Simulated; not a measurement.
## Rb2MgMnF6 (Mn on 50 % of the Mg sites, one arrangement): spectral function in the small cell's zone

How much of the parent's band structure survives the second element in Rb2MgMnF6 (Mn on 50 % of the Mg sites, one arrangement)?

Calculated with an electronic-structure code; DFT, PBEsol+U, plane-wave PAW, default files, scalar-relativistic.

This is a report of a sequence of runs, with most program output left out.

The structure was built from a prototype and need not be the compound's stable phase.

In doubt: warnings of the run leave room for a lower electronic state, so energies may not be the lowest and differences between runs may mislead.

## (1) Starting point

The structure is tetragonal, space group P4/mmm (No. 123). The conventional cell has a = 5.893 Å, b = 5.893 Å, c = 4.167 Å, α = 90.00°, β = 90.00°, γ = 90.00°. Rb has 12 F at 2.95 Å nearest. Mn has 6 F at 2.08 Å nearest. Nearest to Mg lie 6 F at 2.08 Å. Nearest to F lie 2 Mn at 2.08 Å and 4 Rb at 2.95 Å. Nearest to F lie 2 Mg at 2.08 Å and 4 Rb at 2.95 Å. F has 1 Mn at 2.08 Å and 1 Mg at 2.08 Å and 4 Rb at 2.95 Å nearest. It derives from RbMgF3. How the cell was made: substitutional alloy; site: Mg; solute: Mn; fraction 0.5; sites picked by the rule 'layered', which a small cell need not show; lattice typed at the start. Farther neighbours and most contacts between anions are not listed.

## (2) Relaxing the atoms

Atoms near a foreign or missing neighbour move off the ideal sites, so they are relaxed first.

input.yaml reads:

```yaml
crystal:
  lattice:
    - [4.1666453375, -4.1666453375, -4.1666453375]
    - [-4.1666453375, 4.1666453375, -4.1666453375]
    - [4.1666453375, 4.1666453375, 4.1666453375]
  atoms:
    - { symbol: Rb, position: [0.5, 0.5, 0.0] }
    - { symbol: Rb, position: [0.0, 0.0, 0.0] }
    - { symbol: Rb, position: [0.0, 0.5, 0.5] }
    - { symbol: Rb, position: [0.5, 0.0, 0.5] }
    - { symbol: Mn, position: [0.5, 0.5, 0.5], spin: 4.0 }
    - { symbol: Mn, position: [0.0, 0.0, 0.5], spin: 4.0 }
    - { symbol: Mg, position: [0.0, 0.5, 0.0] }
    - { symbol: Mg, position: [0.5, 0.0, 0.0] }
    - { symbol: F, position: [0.75, 0.75, 0.5] }
    - { symbol: F, position: [0.25, 0.25, 0.5] }
    - { symbol: F, position: [0.25, 0.75, 0.0] }
    - { symbol: F, position: [0.75, 0.25, 0.0] }
    - { symbol: F, position: [0.5, 0.25, 0.25] }
    - { symbol: F, position: [0.0, 0.75, 0.25] }
    - { symbol: F, position: [0.0, 0.25, 0.75] }
    - { symbol: F, position: [0.5, 0.75, 0.75] }
    - { symbol: F, position: [0.25, 0.5, 0.25] }
    - { symbol: F, position: [0.75, 0.0, 0.25] }
    - { symbol: F, position: [0.75, 0.5, 0.75] }
    - { symbol: F, position: [0.25, 0.0, 0.75] }
magnetization:
  spin_polarized: true
kpoints:
  mp_grid: { grid: [4, 4, 4] }
scf:
  occupations: { method: fermi_dirac, width: 0.02 }
  n_extra_bands: 16
hamiltonian:
  xc: pbesol
  pseudopotentials: { kind: paw }
  hubbard:
    projectors: ortho-atomic
    sites: [{ species: Mn, l: d, u_eff: 3.9 }]
output:
  forces: true
relax:
  f_tol: 0.04
  max_steps: 40
```

Launch:

```
> dft run input.yaml --threads 4 --pin off --max-ram 14336MiB --backend cpu --events-out ev --progress --plain --runs-dir out
```

Run time: 85 s. Hardware: 4 threads of Arm Neoverse V2, shared host; peak memory 1.5 GiB; 5.3 min of CPU time.

Step by step:

| step | energy less that of the first step (eV) | largest force component (eV/Å) |
| --- | --- | --- |
| 1 | 0.0000 | 0.9426 |
| 2 | -0.1852 | 0.5126 |
| 3 | -0.2643 | 0.0081 |
| 4 | -0.2643 | 0.0078 |
| 4 | -0.2643 | 0.0078 |

The run keeps the 32 symmetry operations that it works with, so distortions that break them were not tested.

The atoms that moved most (Å):

| atom | dx | dy | dz | length |
| --- | --- | --- | --- | --- |
| F16 | 0.000 | 0.070 | 0.000 | 0.070 |
| F14 | 0.000 | -0.070 | 0.000 | 0.070 |
| F15 | 0.000 | 0.070 | 0.000 | 0.070 |
| F18 | -0.070 | 0.000 | 0.000 | 0.070 |
| F19 | 0.070 | 0.000 | 0.000 | 0.070 |
| F20 | 0.070 | 0.000 | 0.000 | 0.070 |
| F17 | -0.070 | 0.000 | 0.000 | 0.070 |
| F13 | 0.000 | -0.070 | 0.000 | 0.070 |

The relaxed structure:

```xyz
20
Lattice="4.1666 -4.1666 -4.1666 -4.1666 4.1666 -4.1666 4.1666 4.1666 4.1666" Properties=species:S:1:pos:R:3 pbc="T T T"
Rb    0.0000    0.0000   -4.1666
Rb    0.0000    0.0000    0.0000
Rb    0.0000    4.1666    0.0000
Rb    4.1666    0.0000    0.0000
Mn    2.0833    2.0833   -2.0833
Mn    2.0833    2.0833    2.0833
Mg   -2.0833    2.0833   -2.0833
Mg    2.0833   -2.0833   -2.0833
F     2.0833    2.0833   -4.1666
F     2.0833    2.0833    0.0000
F    -2.0833    2.0833   -4.1666
F     2.0833   -2.0833   -4.1666
F     2.0833   -0.0698   -2.0833
F    -2.0833    4.0968   -2.0833
F     2.0833    4.2365    2.0833
F     2.0833    4.2365   -2.0833
F    -0.0698    2.0833   -2.0833
F     4.0968   -2.0833   -2.0833
F     4.2365    2.0833   -2.0833
F     4.2365    2.0833    2.0833
```

This step gave:

* free energy: -34057.9709 eV
* Fermi energy: 7.422 eV
* magnetization: 10 μB
* absolute magnetization: 10.01 μB
* symmetry operations: 32
* gap on the k-mesh: 3.704 eV

The relaxation ends 13 meV an atom lower, with a largest force component of 0.0078 eV/Å.

## (3) Unfolding onto the small cell

The supercell folds the bands of 4 small cells together. Projecting each state on the small cell's wave vectors undoes that and gives the initial-state part of what angle-resolved photoemission maps, without matrix elements.

input.yaml, as its differences from that of step 2:

```diff
@@ -18,10 +18,10 @@
     - { symbol: F, position: [0.75, 0.25, 0.0] }
-    - { symbol: F, position: [0.5, 0.25, 0.25] }
-    - { symbol: F, position: [0.0, 0.75, 0.25] }
-    - { symbol: F, position: [0.0, 0.25, 0.75] }
-    - { symbol: F, position: [0.5, 0.75, 0.75] }
-    - { symbol: F, position: [0.25, 0.5, 0.25] }
-    - { symbol: F, position: [0.75, 0.0, 0.25] }
-    - { symbol: F, position: [0.75, 0.5, 0.75] }
-    - { symbol: F, position: [0.25, 0.0, 0.75] }
+    - { symbol: F, position: [0.5, 0.2416233623, 0.2416233623] }
+    - { symbol: F, position: [0.0, 0.7416233623, 0.2416233623] }
+    - { symbol: F, position: [0.0, 0.2583766377, 0.7583766377] }
+    - { symbol: F, position: [0.5, 0.7583766377, 0.7583766377] }
+    - { symbol: F, position: [0.2416233623, 0.5, 0.2416233623] }
+    - { symbol: F, position: [0.7416233623, 0.0, 0.2416233623] }
+    - { symbol: F, position: [0.7583766377, 0.5, 0.7583766377] }
+    - { symbol: F, position: [0.2583766377, 0.0, 0.7583766377] }
 magnetization:
@@ -41,4 +41,27 @@
   forces: true
-relax:
-  f_tol: 0.04
-  max_steps: 40
+  stress: true
+  dos:
+    projected:
+      site_lists:
+        Rb1: [0, 1, 2, 3]
+        Mn5: [4, 5]
+        Mg7: [6, 7]
+        F9: [8, 9]
+        F11: [10, 11]
+        F13: [12, 13, 14, 15, 16, 17, 18, 19]
+    de: 0.05
+    e_range: [-30, 12]
+    method: { smearing: { sigma: 0.1, scheme: gaussian } }
+  eigenstates:
+    kpoints:
+      - [0.0, 0.0, 0.0]
+      - [-0.08333333, 0.08333333, 0.08333333]
+      - [-0.16666667, 0.16666667, 0.16666667]
+      - [-0.25, 0.25, 0.25]
+      - [-0.33333333, 0.33333333, 0.33333333]
+      - [-0.41666667, 0.41666667, 0.41666667]
+      # [... 32 more points ...]
+      - [-0.16666667, -0.16666667, 0.16666667]
+      - [-0.08333333, -0.08333333, 0.08333333]
+    e_range: [-9.0, 7.0]
+    unfold: { supercell_matrix: [[1, -1, -1], [-1, 1, -1], [1, 1, 1]] }
```

Wall time 70 s (4 threads); peak memory 2 GiB; 4.6 min of CPU time.

This step gave:

```
pressure                                       : -0.5745 GPa
zero of energy                                 : valence-band maximum
share of occupied states in no projected shell : 0.0052 of the occupied states in the window
```

A(k,E), total, spin up over k along the path and E. Zero: valence-band maximum.

Values in eV⁻¹, 12 rows by 16 columns, each cell a mean:
```
1.7 1.0 1.1 1.1 0.8 0.4 1.4 1.6 0.8 1.5 2.3 1.8 1.2 1.7 1.7 0.8
0.0 0.2 0.3 0.0 0.0 0.4 0.1 0.0 0.3 0.2 0.1 0.1 0.2 0.3 0.1 0.0
0.3 0.4 0.0 0.0 0.0 0.2 0.5 0.3 0.4 0.0 0.0 0.0 0.0 0.0 0.0 0.0
0.5 0.0 0.0 0.0 0.0 0.0 0.3 0.4 0.0 0.0 0.0 0.0 0.0 0.0 0.0 0.0
0.0 0.0 0.0 0.0 0.0 0.0 0.0 0.0 0.0 0.0 0.0 0.0 0.0 0.0 0.0 0.0
0.0 0.0 0.0 0.0 0.0 0.0 0.0 0.0 0.0 0.0 0.0 0.0 0.0 0.0 0.0 0.0
0.2 0.0 0.0 0.1 0.3 0.1 0.1 0.2 0.2 0.4 0.8 0.5 0.1 0.3 0.6 0.3
0.4 0.8 1.0 0.6 0.4 0.7 0.5 0.5 0.8 1.0 0.9 1.0 1.1 1.0 0.9 0.6
4.8 3.0 2.8 3.1 3.3 3.3 4.3 4.5 3.3 3.3 2.8 3.3 3.2 2.7 3.2 3.1
1.7 3.1 3.4 2.8 2.6 3.1 2.2 1.9 2.8 2.1 1.7 1.9 2.7 2.6 1.7 2.6
2.3 2.0 1.8 2.1 1.9 2.2 1.9 2.0 1.8 1.7 1.7 1.8 1.9 1.7 1.9 2.1
0.1 0.2 0.3 0.4 0.6 0.2 0.1 0.1 0.2 0.8 1.0 1.1 0.5 0.6 1.1 0.8
```
Columns: k along the path (Å⁻¹) from 0 to 5.70 (not evenly spaced); rows upwards: E (eV) from -6.84 to 7.71.

A(k,E), total, spin dn over k along the path and E. Zero: valence-band maximum.

Values in eV⁻¹, 12 rows by 16 columns, each cell a mean:
```
1.6 0.9 1.2 1.0 0.7 0.5 1.4 1.5 0.7 1.1 2.3 1.5 1.1 1.6 1.5 0.7
0.9 1.3 1.1 0.9 0.8 1.2 1.0 1.0 1.4 1.4 1.3 1.4 1.1 1.1 1.2 0.9
2.2 1.3 0.9 1.0 1.2 1.1 2.0 2.1 1.1 0.5 0.3 0.5 1.0 0.7 0.6 1.2
0.1 0.0 0.0 0.0 0.0 0.0 0.0 0.1 0.0 0.0 0.0 0.0 0.0 0.0 0.0 0.0
0.0 0.0 0.0 0.0 0.0 0.0 0.0 0.0 0.0 0.0 0.0 0.0 0.0 0.0 0.0 0.0
0.0 0.0 0.0 0.0 0.0 0.0 0.0 0.0 0.0 0.0 0.0 0.0 0.0 0.0 0.0 0.0
0.0 0.0 0.0 0.0 0.0 0.0 0.0 0.0 0.0 0.0 0.0 0.0 0.0 0.0 0.0 0.0
0.1 0.0 0.0 0.0 0.1 0.0 0.1 0.1 0.1 0.1 0.1 0.1 0.0 0.1 0.1 0.1
3.7 3.5 3.2 2.2 1.7 2.5 3.7 3.7 2.7 2.4 2.7 2.5 2.7 3.0 2.5 1.8
1.7 2.2 2.8 3.9 4.3 3.4 2.0 1.9 3.5 3.9 3.5 3.5 3.5 3.1 3.3 4.2
1.4 1.6 1.4 1.1 1.0 1.1 1.4 1.4 1.1 0.6 0.3 0.5 1.1 1.0 0.4 1.0
0.0 0.0 0.0 0.0 0.0 0.0 0.0 0.0 0.0 0.5 0.8 0.6 0.0 0.4 0.7 0.1
```
Columns: k along the path (Å⁻¹) from 0 to 5.70 (not evenly spaced); rows upwards: E (eV) from -6.84 to 7.71.

Peaks of A(k,E) at the labelled points: for each region the eleven nearest the zero at most, each over 6 % of that point's highest, and the highest may be left out; weight and spread sum the levels within three half widths or 0.3 eV, so near peaks share levels. Peaks of the spectral function, the first 40 of 44 rows:

| point | weight on | E (eV) | A (1/eV) | weight near the peak | rms spread of levels (eV) |
| --- | --- | --- | --- | --- | --- |
| Γ | total | -4.14 | 5.092 | 0.956 | 0.04 |
| Γ | total | -3.42 | 7.924 | 1.748 | 0.041 |
| Γ | total | -3.34 | 7.97 | 3.708 | 0.162 |
| Γ | total | -3.06 | 14.45 | 5.888 | 0.139 |
| Γ | total | -2.94 | 20.98 | 10.04 | 0.163 |
| Γ | total | -2.66 | 26.51 | 9.235 | 0.164 |
| Γ | total | -2.44 | 8.814 | 6.158 | 0.097 |
| Γ | total | -2.1 | 3.544 | 0.475 | - |
| Γ | total | -0.78 | 2.702 | 0.414 | 0 |
| Γ | total | 3.7 | 6.13 | 0.963 | 0 |
| Γ | total | 4.18 | 6.386 | 0.986 | 0 |
| X | total | -4.66 | 10.95 | 5 | 0.161 |
| X | total | -4.52 | 9.643 | 4.5 | 0.124 |
| X | total | -4.42 | 10.96 | 4 | 0.108 |
| X | total | -4.08 | 4.541 | 2.5 | 0.092 |
| X | total | -3.84 | 13.33 | 3.5 | 0.097 |
| X | total | -3.32 | 14.87 | 5.5 | 0.114 |
| X | total | -3.14 | 12.89 | 8.5 | 0.185 |
| X | total | -2.9 | 19.1 | 5.5 | 0.114 |
| X | total | -2.38 | 6.698 | 1 | 0 |
| X | total | -1.92 | 6.455 | 1 | 0.007 |
| X | total | -1.28 | 3.19 | 0.5 | 0 |
| M | total | -4.92 | 6.697 | 2.023 | 0.122 |
| M | total | -4.6 | 2.821 | 1.68 | 0.193 |
| M | total | -4.34 | 7.62 | 4.438 | 0.145 |
| M | total | -4.12 | 15.78 | 4.044 | 0.092 |
| M | total | -3.78 | 6.929 | 0.941 | 0 |
| M | total | -3.42 | 21.93 | 4.252 | 0.038 |
| M | total | -2.94 | 6.248 | 1.961 | 0.141 |
| M | total | -2.54 | 14.28 | 4.842 | 0.086 |
| M | total | -2.44 | 14.98 | 4.842 | 0.086 |
| M | total | -2.1 | 3.88 | 0.525 | - |
| M | total | -0.78 | 3.784 | 0.586 | 0 |
| R | total | -4.9 | 1.967 | 2.379 | 0.231 |
| R | total | -4.64 | 8.848 | 1.646 | 0.093 |
| R | total | -4.28 | 5.804 | 0.937 | 0.069 |
| R | total | -3.78 | 11.85 | 4.911 | 0.083 |
| R | total | -3.68 | 14.88 | 4.911 | 0.083 |
| R | total | -3.6 | 13.45 | 4.911 | 0.083 |
| R | total | -3.26 | 8.104 | 1.569 | 0.066 |

Edge weights, by row:

| state (among the solved points) | E (eV) | k1 | k2 | k3 | weight |
| --- | --- | --- | --- | --- | --- |
| valence top | 0 | 0 | 0.5 | 0.5 | 0.5 |
| valence top | 0 | 0.5 | 0 | 0.5 | 0.5 |
| conduction bottom | 3.704 | 0 | 0 | 0 | 0.963 |
| conduction bottom | 3.704 | 0.5 | 0.5 | 0 | 0.037 |

The DOS has structure finer than the step of the table below, so its rows give means over 1 eV, whole bins alone (the curve runs from -26.5 to 7.73 eV). Peaks (eV: height): total -24.7: 36.8, -21.9: 47.1, -8.9: 59.7, -3.0: 41.7; F 2p -4.4: 22.4, -3.0: 40.3; Rb 4p -8.9: 56.9; Mn 3d -2.1: 6.21, -0.9: 4.11, 5.2: 16.0, 6.0: 6.65; Rb 5p* -3.6: 0.910, 7.4: 3.15.

* holds the states left over by the projection beside any projected weight of its own, shared among the starred shells. The DOS by E, zero at the valence-band maximum; means over each step; 7 of 12 lines; values in states/eV/cell:

| E (eV) | total | F 2p | Rb 4p | Mn 3d | Rb 5p* | Rb 5s | Mn 4s |
| --- | --- | --- | --- | --- | --- | --- | --- |
| -25 | 7.27 | 0.0217 | 3.7e-4 | 0.00218 | 0 | 0.119 | 0.0260 |
| -24 | 0.727 | 0.00231 | 0 | 2.7e-4 | 0 | 0.0152 | 0.00143 |
| -23 | 0.216 | 5.1e-5 | 2.7e-4 | 0.00401 | 0 | 0.00707 | 0.0106 |
| -22 | 22.1 | 0.0102 | 0.0283 | 0.126 | 0 | 0.432 | 0.223 |
| -21 | 1.70 | 9.2e-4 | 0.00161 | 0.00109 | 0 | 0.0135 | 0.00144 |
| -20 | 0 | 0 | 0 | 0 | 0 | 0 | 0 |
| -19 | 0 | 0 | 0 | 0 | 0 | 0 | 0 |
| -18 | 0 | 0 | 0 | 0 | 0 | 0 | 0 |
| -17 | 0 | 0 | 0 | 0 | 0 | 0 | 0 |
| -16 | 0 | 0 | 0 | 0 | 0 | 0 | 0 |
| -15 | 0 | 0 | 0 | 0 | 0 | 0 | 0 |
| -14 | 0 | 0 | 0 | 0 | 0 | 0 | 0 |
| -13 | 0 | 0 | 0 | 0 | 0 | 0 | 0 |
| -12 | 0 | 0 | 0 | 0 | 0 | 0 | 0 |
| -11 | 0 | 0 | 0 | 0 | 0 | 0 | 0 |
| -10 | 1.2e-4 | 0 | 1.0e-4 | 0 | 0 | 0 | 0 |
| -9 | 23.9 | 0.857 | 22.8 | 0.0515 | 0.00537 | 0.0571 | 0.0307 |
| -8 | 0.110 | 0.00141 | 0.108 | 7.7e-5 | 1.9e-5 | 2.8e-4 | 2.5e-5 |
| -7 | 0.216 | 0.137 | 0 | 0.0627 | 9.5e-4 | 3.4e-6 | 0.0149 |
| -6 | 3.85 | 2.86 | 0 | 0.624 | 0.0165 | 0.00148 | 0.174 |
| -5 | 12.2 | 9.63 | 0 | 1.83 | 0.219 | 0.0517 | 0.177 |
| -4 | 22.2 | 19.5 | 0 | 1.73 | 0.514 | 0.224 | 0.0241 |
| -3 | 32.4 | 31.1 | 0 | 0.501 | 0.505 | 0.116 | 0.00715 |
| -2 | 7.75 | 4.08 | 0 | 3.56 | 0.0416 | 0.0149 | 0.00599 |
| -1 | 2.68 | 1.05 | 0 | 1.55 | 0.00987 | 7.3e-4 | 0.00118 |
| 0 | 0.744 | 0.318 | 0 | 0.405 | 0.00269 | 7.2e-5 | 0.00686 |
| 1 | 0 | 0 | 0 | 0 | 0 | 0 | 0 |
| 2 | 0 | 0 | 0 | 0 | 0 | 0 | 0 |
| 3 | 2.3e-4 | 0 | 0 | 0 | 0 | 1.1e-4 | 5.0e-5 |
| 4 | 0.223 | 0.00996 | 0 | 3.9e-5 | 0.00294 | 0.103 | 0.0509 |
| 5 | 6.64 | 0.229 | 0 | 5.32 | 0.0836 | 0.457 | 0.279 |
| 6 | 6.07 | 0.379 | 0 | 3.79 | 0.1000 | 0.671 | 0.657 |
| 7 | 5.43 | 0.345 | 0 | 0.155 | 0.998 | 1.42 | 0.736 |

This run's widths, added to any smearing of the DOS itself: Gaussian 0.35 eV, Lorentzian 0.2 eV plus 0.08 an eV of depth. Intensity against binding energy, zero at the valence-band maximum; values in % of the maximum within 13 eV:

| binding energy (eV) | 21.2 eV | 100 eV | 900 eV | 1486.7 eV | 8047.8 eV |
| --- | --- | --- | --- | --- | --- |
| -1 | 1.16 | 1.46 | 1.05 | 0.694 | 0.432 |
| 0 | 4.19 | 6.49 | 3.69 | 2.01 | 0.680 |
| 1 | 12.5 | 20.7 | 11.2 | 5.71 | 1.27 |
| 2 | 30.8 | 44.7 | 22.4 | 11.1 | 1.93 |
| 3 | 99.2 | 99.3 | 44.2 | 22.3 | 3.97 |
| 4 | 65.9 | 70.2 | 32.7 | 16.8 | 3.62 |
| 5 | 36.7 | 42.2 | 21.4 | 11.6 | 3.61 |
| 6 | 14.1 | 16.7 | 11.0 | 7.14 | 4.07 |
| 7 | 3.59 | 4.84 | 8.95 | 7.93 | 7.17 |
| 8 | - | 4.09 | 28.3 | 27.9 | 27.7 |
| 9 | - | 9.37 | 95.5 | 95.4 | 95.4 |
| 10 | - | 2.36 | 18.6 | 18.4 | 18.3 |
| 11 | - | 1.08 | 6.08 | 5.88 | 5.82 |
| 12 | - | 0.745 | 3.35 | 3.15 | 3.11 |
| 13 | - | 0.615 | 2.45 | 2.24 | 2.20 |
| 14 | - | 0.571 | 2.17 | 1.92 | 1.88 |
| 15 | - | 0.585 | 2.22 | 1.92 | 1.85 |
| 16 | - | 0.661 | 2.55 | 2.16 | 2.05 |
| 17 | - | 0.825 | 3.27 | 2.73 | 2.52 |
| 18 | - | 1.16 | 4.69 | 3.85 | 3.42 |
| 19 | - | 1.88 | 7.72 | 6.26 | 5.27 |
| 20 | - | 3.76 | 15.5 | 12.4 | 9.73 |
| 21 | - | 9.45 | 38.7 | 30.6 | 22.4 |
| 22 | - | 15.1 | 62.0 | 49.1 | 36.4 |
| 23 | - | 7.85 | 34.5 | 28.7 | 28.7 |
| 24 | - | 4.20 | 24.2 | 23.1 | 39.3 |
| 25 | - | 2.97 | 20.8 | 21.3 | 42.9 |
| 26 | - | 1.56 | 10.1 | 10.2 | 19.5 |

Maxima picked by a test of local sharpness, so broad peaks and shoulders can be missing; peaks within 0.45 eV of a curve's cut are left out. Valence peaks, by row:

| photon energy (eV) | binding energy (eV) | height (% of the maximum within 13 eV) | main shell | its share (%) |
| --- | --- | --- | --- | --- |
| 21.2 | 3.042 | 100 | F 2p | 98.05 |
| 21.2 | 0.9423 | 12.69 | F 2p | 63.94 |
| 100 | 21.89 | 15.28 | F 2s | 96.01 |
| 100 | 8.892 | 9.755 | Rb 4p | 66.81 |
| 100 | 3.042 | 100 | F 2p | 94.3 |
| 100 | 0.9423 | 21.25 | Mn 3d | 62.44 |
| 900 | 21.89 | 62.69 | F 2s | 95.44 |
| 900 | 8.892 | 100 | Rb 4p | 97.76 |
| 900 | 3.042 | 44.47 | F 2p | 90.34 |
| 900 | 0.9423 | 11.45 | Mn 3d | 62.11 |
| 1487 | 24.49 | 24.42 | Rb 4s | 72.9 |
| 1487 | 21.89 | 49.64 | F 2s | 93.86 |
| 1487 | 8.892 | 100 | Rb 4p | 98.6 |
| 1487 | 3.092 | 22.5 | F 2p | 88.29 |
| 1487 | 0.9423 | 5.839 | Mn 3d | 56.58 |
| 8048 | 24.59 | 47.72 | Rb 4s | 91.49 |
| 8048 | 21.94 | 36.51 | F 2s | 81.13 |
| 8048 | 8.892 | 100 | Rb 4p | 99.22 |

The intensity has structure finer than the step of the table below, so its rows give means over 1 eV, whole bins alone (the curve runs from -26.5 to 1.43 eV). Peaks (eV: height): Mn L-alpha -4.4: 56.1, -2.1: 99.7, -1.0: 57.8; Mg L2,3 -22.0: 52.0, -5.6: 99.9; F K -3.1: 99.9; F K, E along x -3.0: 96.1; F K, E along y -3.0: 96.1.

Shapes are the site's partial DOS without matrix elements, which overweights lines from ligand s bands. The intensity by emission energy less the core level's binding energy, zero at the valence-band maximum; means over each step; values in % of the unpolarised maximum:

| emission energy less the core level's binding energy (eV) | Mn L-alpha | Mg L2,3 | F K | F K, E along x | F K, E along y | F K, E along z |
| --- | --- | --- | --- | --- | --- | --- |
| -25 | 0.216 | 8.96 | 0.0701 | 0.0702 | 0.0702 | 0.0701 |
| -24 | 0.362 | 13.0 | 0.0732 | 0.0733 | 0.0733 | 0.0731 |
| -23 | 0.746 | 26.5 | 0.0716 | 0.0717 | 0.0717 | 0.0712 |
| -22 | 1.17 | 48.1 | 0.0794 | 0.0798 | 0.0798 | 0.0786 |
| -21 | 0.766 | 26.4 | 0.0819 | 0.0818 | 0.0818 | 0.0820 |
| -20 | 0.386 | 9.87 | 0.0856 | 0.0855 | 0.0855 | 0.0858 |
| -19 | 0.258 | 4.74 | 0.0949 | 0.0948 | 0.0948 | 0.0951 |
| -18 | 0.219 | 2.79 | 0.108 | 0.108 | 0.108 | 0.108 |
| -17 | 0.214 | 1.86 | 0.125 | 0.125 | 0.125 | 0.126 |
| -16 | 0.227 | 1.36 | 0.148 | 0.147 | 0.147 | 0.148 |
| -15 | 0.255 | 1.08 | 0.177 | 0.177 | 0.177 | 0.178 |
| -14 | 0.299 | 0.917 | 0.217 | 0.217 | 0.217 | 0.218 |
| -13 | 0.365 | 0.849 | 0.275 | 0.274 | 0.274 | 0.276 |
| -12 | 0.467 | 0.879 | 0.363 | 0.362 | 0.362 | 0.366 |
| -11 | 0.640 | 1.09 | 0.526 | 0.523 | 0.523 | 0.530 |
| -10 | 1.04 | 2.19 | 1.01 | 1.00 | 1.00 | 1.01 |
| -9 | 1.95 | 8.39 | 2.42 | 2.41 | 2.41 | 2.44 |
| -8 | 2.49 | 4.58 | 2.01 | 1.96 | 1.96 | 2.12 |
| -7 | 6.50 | 7.54 | 3.72 | 3.22 | 3.22 | 4.72 |
| -6 | 21.0 | 63.1 | 13.6 | 13.3 | 13.3 | 14.1 |
| -5 | 45.0 | 71.9 | 35.1 | 36.9 | 36.9 | 31.4 |
| -4 | 44.6 | 18.7 | 65.1 | 65.6 | 65.6 | 64.1 |
| -3 | 33.5 | 7.10 | 89.0 | 87.0 | 87.0 | 93.2 |
| -2 | 79.1 | 2.59 | 26.7 | 26.9 | 26.9 | 26.2 |
| -1 | 48.0 | 6.51 | 7.44 | 8.20 | 8.20 | 5.94 |
| 0 | 17.0 | 1.38 | 3.01 | 2.65 | 2.65 | 3.73 |

(Continued in part 2 of 2.)

[Logs are printed without paths, hosts, clocks, repeated set-up lines and the standing remarks that a program may print on its own settings, such as how far it seeks lower states.]

[Hosts, paths, dates, database ids (printed as entryN), source tags and the programs' standing remarks are cut or masked in the printed files.]

[Maps of the electrostatic potential energy from the program leave out the sawtooth potential of an applied field or a dipole correction, so their vacuum need not be flat; work functions include it.]
